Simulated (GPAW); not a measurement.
Entries from a set of simulations; values are calculated unless marked as measured.

## STM contrast on alpha-Ga2Se3 ferroelectric layer monolayer

The cell holds 5 atoms: 3 Se and 2 Ga. Its edges and angles: a = 3.842 Å, b = 3.842 Å, c = 20.373 Å, α = 90.0°, β = 90.0°, γ = 120.0°. Vacuum lies along c.

```yaml
method: GPAW, PAW setups; slab in vacuum (and 1 further level or step)
program: GPAW 26.7.0
settings_of_one_run: mode pw, cutoff 400 eV, PBE, k mesh (9, 9), fermi-dirac smearing, smearing width 0.05 eV, nbands 200, dipole on, probe 4.8 Å, height 4 Å, vac 7 Å, STM (-2, -1, 1.5) V
cost: 3 runs, 8.7 min in all on 1 thread of Intel Xeon Platinum 8488C (Sapphire Rapids), shared host (the runs of this entry)
notes: The levels nearest the Fermi level on the mesh lie 0.941 eV apart, so the slab is gapped there: the smearing puts the Fermi level inside the gap, and from either face the ionisation energy is the work function plus 0.53 eV. Both are Kohn-Sham levels on the mesh, and semilocal gaps are too small, so the affinity tends to come out too large and the ionisation energy too small. The images are of Tersoff-Hamann type: an s-wave tip, no tip-sample forces, heights closer than in a microscope. The relaxation of atoms and cell ran in a fully periodic cell without the dipole layer, so the atoms of this polar layer felt a small spurious field. The layer’s cell and atoms come from the relaxation; spin-orbit coupling and temperature are left out.
work_function_upper_and_lower_face_fermi_level_placed_in_the_gap_by_the_smearing: 5.571 and 4.427 eV
ionisation_energy_from_the_upper_face_highest_filled_level_on_the_mesh: 6.10 eV
electron_affinity_from_the_upper_face_lowest_empty_kohn_sham_level_on_the_mesh: 5.16 eV
dipole_along_the_normal: -0.0808 e Å
corrugation_at_minus_2_v: 0.299 Å
corrugation_at_minus_1_v: 0.294 Å
corrugation_at_1p5_v: 0.165 Å
```

The corrugation at constant current is largest at -2 V, where the tip height varies by 0.30 Å over the cell. Negative sample bias images filled states, positive bias empty ones. The two faces differ by 1.1 eV, the step that the slab's dipole makes (e p/(ε0 A) gives 1.1 eV), so the dipole layer is needed.

[Logs are printed without paths, hosts, clocks, repeated set-up lines and the standing remarks that a program may print on its own settings, such as how far it seeks lower states.]

[Hosts, paths, dates, database ids (printed as entryN), source tags and the programs' standing remarks are cut or masked in the printed files.]
